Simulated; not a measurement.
# BaMg2AsP (built on the sites of a database entry of BaMg2P2): heat capacity C_V against temperature, fitted and tested on a withheld row

System: BaMg2AsP (built on the sites of a database entry of BaMg2P2), 1 Ba, 2 Mg, 1 As and 1 P in the cell, space group P3m1. Cell as run: a = 4.403, b = 4.403, c = 7.576 Å, angles 90.0, 90.0, 120.0°, 5 atoms. From the study “BaMg2AsP (built on the sites of a database entry of BaMg2P2): phonons and vibrational spectra”.

Method: DFT PBEsol, scalar-relativistic, plane waves, PAW. Settings shared by all rows: cutoff 420 eV, 6×6×4 k-mesh, 3×3×2 q-mesh, fixed occupations. The program's warnings: phonon interpolation lacks quadrupole term. Without the field, the optical modes at Γ span 94 to 292 cm⁻¹. With the macroscopic field of the longitudinal modes the top of the zone-centre spectrum lies at 333 cm⁻¹, against 292 cm⁻¹ without it. Spin-orbit coupling is left out, which can matter for the heavy elements here. The starting cell was built on a prototype and not taken from a measurement, so the phase need not exist. These are harmonic frequencies at zero temperature: anharmonic shifts, linewidths and thermal expansion are left out.

Harmonic thermodynamic functions per atom, from the density of states. Interpolated from a 3×3×2 q mesh.

Results; the value marked ? is withheld:

```
temperature (K)  heat capacity C_V (J/mol-atom/K)
              0                              0.00
             50                              6.56
            100                             14.71
            200                             21.30
            300                             23.19
            400                             23.92
            500                                 ?
            600                             24.48
            700                             24.60
            800                             24.68
            900                             24.73
           1000                             24.77
```

**Question.** Fit the rows given and predict the heat capacity C_V at temperature = 500 K.

**Law.** At high temperature the harmonic heat capacity approaches 3R as C_V = 3R (1 − Θ²/20T² + b/T⁴), a parabola in 1/T², with Θ the second-moment Debye temperature. Only rows above 0.85 × 3R are used. In symbols, C_V = c0 + c1 w + c2 w², w = 10⁴/T², with heat capacity C_V in J/mol-atom/K.

**Fit.** Least squares on 8 rows gives c0 = 24.9365, c1 = -16.7139 and c2 = 8.6764.

```
temperature (K)         w  computed     fit  computed − fit
            200      0.25     21.30  21.300           0.000
            300   0.11111     23.19  23.187           0.003
            400    0.0625     23.92  23.926          -0.006
            600  0.027778     24.48  24.479           0.001
            700  0.020408     24.60  24.599           0.001
            800  0.015625     24.68  24.677           0.003
            900  0.012346     24.73  24.731          -0.001
           1000      0.01     24.77  24.770           0.000
```

The intercept, 24.94, stands against 3R = 24.94 J/(mol K). From the linear term, Θ = √(−20 × 10⁴ c1 / c0) = 366 K.

**Prediction.** At temperature = 500 K, w = 0.04, so the law predicts 24.282 J/mol-atom/K. The computed value is 24.28 J/mol-atom/K, within one unit of its last digit of the prediction. The row lies between fitted rows, so this is an interpolation. The miss is of the size of the rounding of the printed values.

The run (DFPT phonons, PBEsol, BaMg2AsP, 5 atoms, k-mesh 6×6×4, cutoff 420 eV, q-mesh 3×3×2) took 3.4 min on 8 threads of Intel Xeon Platinum 8559C (Emerald Rapids), shared host.

[Logs are printed without paths, hosts, clocks, repeated set-up lines and the standing remarks that a program may print on its own settings, such as how far it seeks lower states.]

[Hosts, paths, dates, database ids (printed as entryN), source tags and the programs' standing remarks are cut or masked in the printed files.]
